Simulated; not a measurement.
# A ladder of settings on Ge(100) slab, H on both faces (72 atoms), part 2 of 3

Aim: see how far forces, energy and gap of Ge(100) slab, H on both faces (72 atoms) move when the settings change, and what each change costs. A setting counts as converged where the r.m.s. difference of forces stays under 1 % of the r.m.s. force.

Kohn-Sham DFT, PBE, PAW (set soft_2), plane waves.

The cell: 36 Ge and 36 H. The Brillouin zone is sampled at Γ only, in a cell whose shortest periodic width is 12 Å.

So far. Step 3 (Isolated slab (cell lengthened by the program)): Forces differ from the reference by 0.44 meV/Å r.m.s., 0.12 % of their size. It took 78 s and 10 cycles; the reference's time can't be set against it, since the two runs asked for unlike analyses.

## (4) Cutoff 600 eV

A higher cutoff tests whether the basis of the reference is converged. It goes from 420 to 600 eV.

input.yaml reads:

```yaml
crystal:
  lattice:
    - [12.00243, 0.0, 0.0]
    - [0.0, 12.00243, 0.0]
    - [0.0, 0.0, 18.01019]
  atoms:
    [... the 72 atom lines of step 2 ...]
kpoints:
  mp_grid: { grid: [1, 1, 1] }
hamiltonian:
  xc: pbe
scf:
  occupations: { method: fixed }
output:
  forces: true
  populations: true
  dos:
    method: { smearing: { sigma: 0.08 } }
    de: 0.1
    projected:
      site_lists:
        Ge: [Ge]
        H: [H]
        slab: [0, 1, 2, 3, 4, 5, 6, 7, 8, 9, 10, 11, 12, 13, 14, 15, 16, 17, 18, 19, 20, 21, 22, 23, 24, 25, 26, 27, 28, 29, 30, 31, 32, 33, 34, 35]
        hydrogen: [36, 37, 38, 39, 40, 41, 42, 43, 44, 45, 46, 47, 48, 49, 50, 51, 52, 53, 54, 55, 56, 57, 58, 59, 60, 61, 62, 63, 64, 65, 66, 67, 68, 69, 70, 71]
  eigenvalues: true
basis:
  ecutwfc: "600 eV"
```

On the command line:

```console
$ dft run input.yaml --threads 4 --pin off --max-ram 8192MiB --backend cpu --events-out ev --progress --plain --runs-dir out
```

Numbers of over 12 decimals in the logs are rounded to 6 here.

Log:

```text
[...]
Crystal: 72 atoms, lattice volume = 2594.518 Å³
Basis set: ecut = 600 eV, 86555 PW (Γ), exchange–correlation on 192×192×288 points (8 copies of the dense FFT grid, shifted against one another)
Bands: 342, of which v1, the nominal top of the filled ones, is band 270 counted from 1 (269 counted from 0)
Symmetry: 1 space group operations
[...]
k-points: 1
[...]
SCF iter   1: F=—  HF=-155174.259832 eV  |F-HF|=—  |Δ(HF+E_count)|=         —  Δρ=2.11e-3  dr2=2.35e-1  ethr=1.77e-3  ⟨swp⟩=5.0  Hψ=1069  notcnv=0  defer=67
[...]
SCF iter   8: F=—  HF=-155174.232133 eV  |F-HF|=—  |Δ(HF+E_count)|=   2.15e-6  Δρ=5.02e-6  dr2=2.35e-6  ethr=6.28e-10  ⟨swp⟩=2.0  Hψ=543  notcnv=0  defer=65
SCF iter   9: F=-155174.232134 eV  HF=-155174.232134 eV  |F-HF|=6.15e-8  |Δ(HF+E_count)|=   8.70e-8  Δρ=1.38e-6  dr2=3.66e-8  ethr=1.85e-11  ⟨swp⟩=16.0  Hψ=2077  notcnv=0
SCF 1 converged in 9 iterations: F = -155174.232134 eV  dr2 = 3.66e-8
[...]
SCF converged after 9 iterations
Free energy (F): -155174.232134 eV
[...]
Internal energy: -155174.232134 eV  (E = F + TS)
E sigma→0 (E₀):  -155174.232134 eV
Fermi energy:    -0.538280 eV
[...]
Σ components = -155174.232134   (vs F -155174.232134, Δ=0.00e0)
--- Forces (eV/Å), atoms counted from 1 ---
  atom   1  Ge     0.42557084    -0.69578380     0.98362764
  atom   2  Ge     0.00306293    -0.41727544    -0.17087709
  atom   3  Ge     0.04744981     0.29418802     0.31805334
  atom   4  Ge    -0.48988696    -0.29622975    -0.10329932
[...]
atom  72  H      0.02287298     0.20369041     0.38860990
  max |Σ_I F_I| component: 3.29e-6 eV/Å
--- Band table (eV) ---
[...]
--- Löwdin populations: 72 sites ---
  site symbol       q [e]
     0     Ge     13.8292
     1     Ge     13.9991
     2     Ge     13.9985
[...]
71      H      1.0381
  spilling = 0.003104 (of n_electrons = 540.000000)
```

It took 47 s on 4 threads of Arm Neoverse V2, shared host; peak memory 4.2 GiB.

Forces differ from the reference by 1.0 meV/Å r.m.s., 0.30 % of their size, well within a tolerance of 1 %; the energy by -1.6 meV/atom.

## (5) Functional r2SCAN (500 eV)

The meta-GGA r2SCAN uses the kinetic energy density as well as the density and its gradient. Besides, the cutoff goes from 420 to 500 eV.

This step: Kohn-Sham DFT, r2SCAN, PAW (set soft_2), plane waves.

input.yaml, as its differences from that of step 4:

```diff
@@ -10,3 +10,3 @@
 hamiltonian:
-  xc: pbe
+  xc: r2scan
 scf:
@@ -15,5 +15,5 @@
   forces: true
-  populations: true
+  populations: intrinsic
   dos:
-    method: { smearing: { sigma: 0.08 } }
+    method: { smearing: { sigma: 0.15 } }
     de: 0.1
@@ -26,3 +26 @@
   eigenvalues: true
-basis:
-  ecutwfc: "600 eV"
```

Log:

```text
[...]
Crystal: 72 atoms, lattice volume = 2594.518 Å³
Basis set: ecut = 500 eV, 65833 PW (Γ), exchange–correlation on 360×360×540 points (64 copies of the dense FFT grid, shifted against one another)
Bands: 342, of which v1, the nominal top of the filled ones, is band 270 counted from 1 (269 counted from 0)
Symmetry: 1 space group operations
[...]
k-points: 1
[...]
SCF iter   1: F=—  HF=-155462.255230 eV  |F-HF|=—  |Δ(HF+E_count)|=         —  Δρ=4.72e-3  dr2=4.55e-1  dr2_τ=2.23e-1  ethr=1.77e-3  ⟨swp⟩=5.0  Hψ=1069  notcnv=0  defer=67
[...]
SCF iter   9: F=—  HF=-155461.928266 eV  |F-HF|=—  |Δ(HF+E_count)|=   2.31e-7  Δρ=2.56e-6  dr2=1.62e-7  dr2_τ=3.34e-9  ethr=3.92e-10  ⟨swp⟩=2.0  Hψ=547  notcnv=0  defer=65
SCF iter  10: F=-155461.928267 eV  HF=-155461.928267 eV  |F-HF|=1.55e-8  |Δ(HF+E_count)|=   1.90e-7  Δρ=5.85e-7  dr2=5.99e-9  dr2_τ=1.95e-10  ethr=1.85e-11  ⟨swp⟩=18.0  Hψ=2037  notcnv=0
SCF 1 converged in 10 iterations: F = -155461.928267 eV  dr2 = 5.99e-9
[...]
SCF converged after 10 iterations
Free energy (F): -155461.928267 eV
[...]
Internal energy: -155461.928267 eV  (E = F + TS)
E sigma→0 (E₀):  -155461.928267 eV
Fermi energy:    -0.753463 eV
[...]
Σ components = -155461.928267   (vs F -155461.928267, Δ=0.00e0)
--- Forces (eV/Å), atoms counted from 1 ---
  atom   1  Ge     0.42452461    -0.69428148     0.97680119
  atom   2  Ge    -0.00453792    -0.41242759    -0.17101347
  atom   3  Ge     0.05431875     0.29222886     0.32689586
  atom   4  Ge    -0.50881380    -0.28685683    -0.06754501
[...]
atom  72  H      0.02439684    -0.02837480     0.23314438
  max |Σ_I F_I| component: 1.11e-5 eV/Å
--- Band table (eV) ---
[...]
--- intrinsic populations: 72 sites ---
  site symbol       q [e]
     0     Ge     13.8557
     1     Ge     14.0269
     2     Ge     14.0265
[...]
71      H      1.0590
  spilling = 0.000000 (of n_electrons = 540.000000)
```

Elapsed: 77 s, on 4 threads; peak memory 6.2 GiB.

Forces differ from the reference by 114 meV/Å r.m.s., 32 % of their size; the gap by +0.42 eV. It took 77 s and 10 cycles; the reference's time can't be set against it, since the two runs asked for unlike analyses.

## (6) Functional r2SCAN (500 eV)

The meta-GGA r2SCAN uses the kinetic energy density as well as the density and its gradient. Besides, the cutoff goes from 420 to 500 eV.

input.yaml, as its differences from that of step 5:

```diff
@@ -15,3 +15,3 @@
   forces: true
-  populations: intrinsic
+  populations: true
   dos:
```

Log:

```text
[...]
Crystal: 72 atoms, lattice volume = 2594.518 Å³
Basis set: ecut = 500 eV, 65833 PW (Γ), exchange–correlation on 360×360×540 points (64 copies of the dense FFT grid, shifted against one another)
Bands: 342, of which v1, the nominal top of the filled ones, is band 270 counted from 1 (269 counted from 0)
Symmetry: 1 space group operations
[...]
k-points: 1
[...]
SCF iter   1: F=—  HF=-155462.255230 eV  |F-HF|=—  |Δ(HF+E_count)|=         —  Δρ=4.72e-3  dr2=4.55e-1  dr2_τ=2.23e-1  ethr=1.77e-3  ⟨swp⟩=5.0  Hψ=1069  notcnv=0  defer=67
[...]
SCF iter   9: F=—  HF=-155461.928266 eV  |F-HF|=—  |Δ(HF+E_count)|=   2.31e-7  Δρ=2.56e-6  dr2=1.62e-7  dr2_τ=3.34e-9  ethr=3.92e-10  ⟨swp⟩=2.0  Hψ=547  notcnv=0  defer=65
SCF iter  10: F=-155461.928267 eV  HF=-155461.928267 eV  |F-HF|=1.55e-8  |Δ(HF+E_count)|=   1.90e-7  Δρ=5.85e-7  dr2=5.99e-9  dr2_τ=1.95e-10  ethr=1.85e-11  ⟨swp⟩=18.0  Hψ=2037  notcnv=0
SCF 1 converged in 10 iterations: F = -155461.928267 eV  dr2 = 5.99e-9
[...]
SCF converged after 10 iterations
Free energy (F): -155461.928267 eV
[...]
Internal energy: -155461.928267 eV  (E = F + TS)
E sigma→0 (E₀):  -155461.928267 eV
Fermi energy:    -0.753463 eV
[...]
Σ components = -155461.928267   (vs F -155461.928267, Δ=0.00e0)
--- Forces (eV/Å), atoms counted from 1 ---
  atom   1  Ge     0.42452461    -0.69428148     0.97680119
  atom   2  Ge    -0.00453792    -0.41242759    -0.17101347
  atom   3  Ge     0.05431875     0.29222886     0.32689586
  atom   4  Ge    -0.50881380    -0.28685683    -0.06754501
[...]
atom  72  H      0.02439684    -0.02837480     0.23314438
  max |Σ_I F_I| component: 1.11e-5 eV/Å
--- Band table (eV) ---
[...]
--- Löwdin populations: 72 sites ---
  site symbol       q [e]
     0     Ge     13.8155
     1     Ge     13.9992
     2     Ge     13.9984
[...]
71      H      1.0416
  spilling = 0.003332 (of n_electrons = 540.000000)
```

The job ended after 78 s (4 threads; peak memory 6.2 GiB; 5.1 min of CPU time).

Forces differ from the reference by 114 meV/Å r.m.s., 32 % of their size; the gap by +0.42 eV. It took 78 s and 10 cycles; the reference's time can't be set against it, since the two runs asked for unlike analyses.

## (7) Other settings

Changed here: scf.initial_density.chi_scale = 0.1, scf.mixing.algorithm = "broyden" and scf.mixing.beta = 0.1.

This step: Kohn-Sham DFT, PBE, PAW (set soft_2), plane waves.

input.yaml, as its differences from that of step 6:

```diff
@@ -10,5 +10,7 @@
 hamiltonian:
-  xc: r2scan
+  xc: pbe
 scf:
   occupations: { method: fixed }
+  mixing: { algorithm: broyden, beta: 0.1 }
+  initial_density: { chi_scale: 0.1 }
 output:
```

Log:

```text
[...]
Crystal: 72 atoms, lattice volume = 2594.518 Å³
Basis set: ecut = 420 eV, 50653 PW (Γ), exchange–correlation on 162×162×250 points (8 copies of the dense FFT grid, shifted against one another)
Bands: 342, of which v1, the nominal top of the filled ones, is band 270 counted from 1 (269 counted from 0)
Symmetry: 1 space group operations
[...]
k-points: 1
[...]
SCF iter   1: F=—  HF=-155183.078768 eV  |F-HF|=—  |Δ(HF+E_count)|=         —  Δρ=3.74e-2  dr2=3.22e1  ethr=3.10e-3  ⟨swp⟩=5.0  Hψ=1067  notcnv=0  defer=67
[...]
SCF iter  15: F=—  HF=-155174.119309 eV  |F-HF|=—  |Δ(HF+E_count)|=   1.03e-7  Δρ=2.54e-6  dr2=1.04e-7  ethr=1.12e-10  ⟨swp⟩=2.0  Hψ=366  notcnv=0  defer=65  κ⁻¹=1.1e-6(r=8)
SCF iter  16: F=-155174.119309 eV  HF=-155174.119309 eV  |F-HF|=8.50e-9  |Δ(HF+E_count)|=   5.58e-8  Δρ=1.58e-6  dr2=3.85e-8  ethr=1.85e-11  ⟨swp⟩=15.0  Hψ=1705  notcnv=0
SCF 1 converged in 16 iterations: F = -155174.119309 eV  dr2 = 3.85e-8
[...]
SCF converged after 16 iterations
Stability not checked: this state was not tested for a lower state beside it, because the mixer in use, unlike msr1, does not test its closes by its own steps (another_mixer; see scf.mixing.algorithm and scf.lower_state_search)
Free energy (F): -155174.119309 eV
[...]
Internal energy: -155174.119309 eV  (E = F + TS)
E sigma→0 (E₀):  -155174.119309 eV
Fermi energy:    -0.538064 eV
[...]
Σ components = -155174.119309   (vs F -155174.119309, Δ=0.00e0)
--- Forces (eV/Å), atoms counted from 1 ---
  atom   1  Ge     0.42550032    -0.69657540     0.98668098
  atom   2  Ge     0.00305550    -0.41727218    -0.17054407
  atom   3  Ge     0.04744931     0.29418567     0.31772753
  atom   4  Ge    -0.48978991    -0.29673313    -0.10600933
[...]
atom  72  H      0.02288387     0.20456211     0.39041209
  max |Σ_I F_I| component: 1.16e-4 eV/Å
--- Band table (eV) ---
[...]
--- Löwdin populations: 72 sites ---
  site symbol       q [e]
     0     Ge     13.8294
     1     Ge     13.9991
     2     Ge     13.9985
[...]
71      H      1.0380
  spilling = 0.003104 (of n_electrons = 540.000000)
```

The job ended after 39 s (4 threads; peak memory 2.6 GiB).

Forces differ from the reference by 0.007 meV/Å r.m.s., 0.002 % of their size, well within a tolerance of 1 %.

## (8) The ladder side by side

Differences are against the plane-wave reference (Kohn-Sham DFT, PBE, PAW (set soft_2), plane waves), whose r.m.s. force component is 0.354 eV/Å. Energies are set beside the reference only for runs with its functional, potentials and electron count. Times are for 4 threads of Arm Neoverse V2, shared host. The reference's time includes ELF and grids, which some other runs skip.

| run | Δ force, r.m.s. (meV/Å) | share of r.m.s. force (%) | Δ energy (meV/atom) | Δ gap (eV) | cycles | time | host memory (GiB) |
| --- | --- | --- | --- | --- | --- | --- | --- |
| reference | - | - | - | - | 9 | 35 s | 2.6 |
| isolated slab (cell lengthened by the program) | 0.442 | 0.125 | -0.0058 | -2.0e-4 | 10 | 78 s | 4.8 |
| cutoff 600 eV | 1.05 | 0.296 | -1.57 | 2.0e-4 | 9 | 47 s | 4.2 |
| functional r2SCAN (500 eV) | 114 | 32.2 | - | 0.416 | 10 | 77 s | 6.2 |
| functional r2SCAN (500 eV) | 114 | 32.2 | - | 0.416 | 10 | 78 s | 6.2 |
| scf.initial_density.chi_scale = 0.1, scf.mixing.algorithm = "broyden" and scf.mixing.beta = 0.1 | 0.007 | 0.002 | 0 | 0 | 16 | 39 s | 2.6 |

## (9) What the reference run shows

The comparisons rest on this run, so its electronic structure is set out here.

Length of the force by element:

| element | coordination | atoms | mean length of the force (eV/Å) | spread | least | most |
| --- | --- | --- | --- | --- | --- | --- |
| Ge | all | 36 | 0.665 | 0.274 | 0.227 | 1.30 |
| H | all | 36 | 0.436 | 0.214 | 0.173 | 0.916 |

Löwdin charges by element (they lack the spilled electrons, 0.023 e an atom on average):

| element | coordination | atoms | mean charge (e) | spread | least | most |
| --- | --- | --- | --- | --- | --- | --- |
| Ge | all | 36 | 0.0851 | 0.0831 | -0.0022 | 0.177 |
| H | all | 36 | -0.0385 | 0.0019 | -0.0431 | -0.0349 |

By region:

| region | atoms | mean length of the force (eV/Å) |
| --- | --- | --- |
| slab | 36 | 0.665 |
| hydrogen | 36 | 0.436 |

Density of states as counts of states in windows of 1 eV (from the Fermi level), total and the larger projections:

| from (eV) | to (eV) | total | slab | Ge p | Ge s | H s | hydrogen |
| --- | --- | --- | --- | --- | --- | --- | --- |
| -14 | -12 | 0.0 | 0.0 | 0.0 | 0.0 | 0.0 | 0.0 |
| -12 | -11 | 2.0 | 1.7 | 0.1 | 1.6 | 0.2 | 0.2 |
| -11 | -10 | 10.4 | 9.0 | 1.7 | 7.3 | 1.3 | 1.3 |
| -10 | -9 | 21.6 | 17.7 | 3.7 | 13.9 | 3.8 | 3.8 |
| -9 | -8 | 9.1 | 6.8 | 1.8 | 5.0 | 2.3 | 2.3 |
| -8 | -7 | 10.9 | 8.4 | 2.7 | 5.7 | 2.3 | 2.3 |
| -7 | -6 | 12.0 | 9.7 | 4.7 | 5.1 | 2.1 | 2.1 |
| -6 | -5 | 7.7 | 5.7 | 3.2 | 2.5 | 1.8 | 1.8 |
| -5 | -4 | 25.8 | 14.2 | 11.5 | 2.7 | 11.2 | 11.2 |
| -4 | -3 | 7.4 | 6.5 | 6.3 | 0.1 | 0.9 | 0.9 |
| -3 | -2 | 21.6 | 18.4 | 17.8 | 0.5 | 3.1 | 3.1 |
| -2 | -1 | 33.7 | 27.0 | 26.4 | 0.5 | 6.5 | 6.5 |
| -1 | 0 | 16.8 | 14.9 | 14.9 | 0.0 | 1.7 | 1.7 |
| 0 | 1 | 1.0 | 1.0 | 1.0 | 0.0 | 0.0 | 0.0 |
| 1 | 2 | 10.1 | 8.9 | 4.3 | 4.6 | 0.7 | 0.7 |
| 2 | 3 | 22.8 | 19.0 | 13.2 | 5.7 | 2.1 | 2.1 |
| 3 | 4 | 22.1 | 15.5 | 12.9 | 2.6 | 3.0 | 3.0 |
| 4 | 5 | 39.5 | 20.7 | 16.8 | 3.9 | 5.0 | 5.0 |

With fixed occupations the program's Fermi level is the highest filled level; weight inside the gap is the broadening of levels at its edges.

Between -25 and -14 eV lie 360 more states.

The levels nearest the highest filled one (over half full), pooled over k-points and spins:

| level less the highest filled one (eV) | occupation |
| --- | --- |
| -0.523 | 2 |
| -0.466 | 2 |
| -0.252 | 2 |
| -0.113 | 2 |
| -0.0913 | 2 |
| 0 | 2 |
| 1.69 | 0 |
| 1.87 | 0 |
| 1.89 | 0 |
| 1.91 | 0 |
| 1.95 | 0 |
| 2.05 | 0 |

Planar average of the electrostatic potential energy along the normal, with the Fermi level as zero, after a running mean with a triangular window 4 Å wide at its base:

| height (Å) | potential energy (eV) |
| --- | --- |
| 0.0 | 4.73 |
| 0.6 | 4.72 |
| 1.0 | 4.72 |
| 1.6 | 4.72 |
| 2.0 | 4.72 |
| 2.6 | 4.71 |
| 3.0 | 4.70 |
| 3.6 | 4.64 |
| 4.0 | 4.45 |
| 4.6 | 3.81 |
| 5.0 | 2.98 |
| 5.6 | 1.44 |
| 6.2 | -0.29 |
| 6.6 | -1.43 |
| 7.2 | -2.49 |
| 7.6 | -2.94 |
| 8.2 | -3.24 |
| 8.6 | -3.29 |
| 9.2 | -3.29 |
| 9.7 | -3.28 |
| 10.2 | -3.05 |
| 10.7 | -2.65 |
| 11.2 | -1.71 |
| 11.7 | -0.64 |
| 12.2 | 1.06 |
| 12.8 | 2.68 |
| 13.3 | 3.62 |
| 13.8 | 4.38 |
| 14.3 | 4.64 |
| 14.8 | 4.73 |
| 15.3 | 4.74 |
| 15.8 | 4.74 |
| 16.3 | 4.74 |
| 16.9 | 4.73 |
| 17.3 | 4.73 |
| 17.9 | 4.73 |

Electrostatic potential energy in the cb plane at fractional x = 0.165, with atoms of Ge and H within 0.2 Å of it. With pseudopotentials it is smooth inside the atoms' cores, unlike the true potential.

Ten even steps from '0' (-35 eV) to '9' (4 eV), each cell a mean:
```
99999999999999669999999984001589999999999999
99999999999998127889999997545479999999999999
99999999999999752258999999987049999999999999
99999999999999710016999999999789999999999999
99999999999999720027999999998579999999999999
99999999999999544468999998876049999999999999
99999999999998228899999986213689999999999999
99999999999999889999999983000489999999999999
99999999999999569999999984001589999999999999
99999999999998127789999998545589999999999999
99999999999999742248999999986059999999999999
99999999999999710016999999999789999999999999
99999999999999720027999999998589999999999999
99999999999999544468999999875069999999999999
99999999999998138899999996323689999999999999
99999999999999889999999983000489999999999999
99999999999999669999999984001589999999999999
99999999999998227789999997544379999999999999
99999999999999742248999999886159999999999999
99999999999999710016999999999899999999999999
99999999999999720027999999998579999999999999
99999999999999544578999999876059999999999999
99999999999998128999999986323689999999999999
99999999999999789999999983000489999999999999
```
Columns run along c (18.0 Å; values clipped at the 3rd and 97th percentile), rows up along b (12.0 Å). Atoms in or near the plane, at fractional coordinates: Ge at (0.38, 0.17), Ge at (0.62, 0.00), Ge at (0.38, 0.50), Ge at (0.62, 0.33), Ge at (0.38, 0.83), Ge at (0.62, 0.67), H at (0.33, 0.06), H at (0.33, 0.27), H at (0.67, 0.90), H at (0.67, 0.10), H at (0.33, 0.40), H at (0.33, 0.60), H at (0.67, 0.44), H at (0.67, 0.23) and more.

[end of part 2 of 3]

[Logs are printed without paths, hosts, clocks, repeated set-up lines and the standing remarks that a program may print on its own settings, such as how far it seeks lower states.]

[Hosts, paths, dates, database ids (printed as entryN), source tags and the programs' standing remarks are cut or masked in the printed files.]
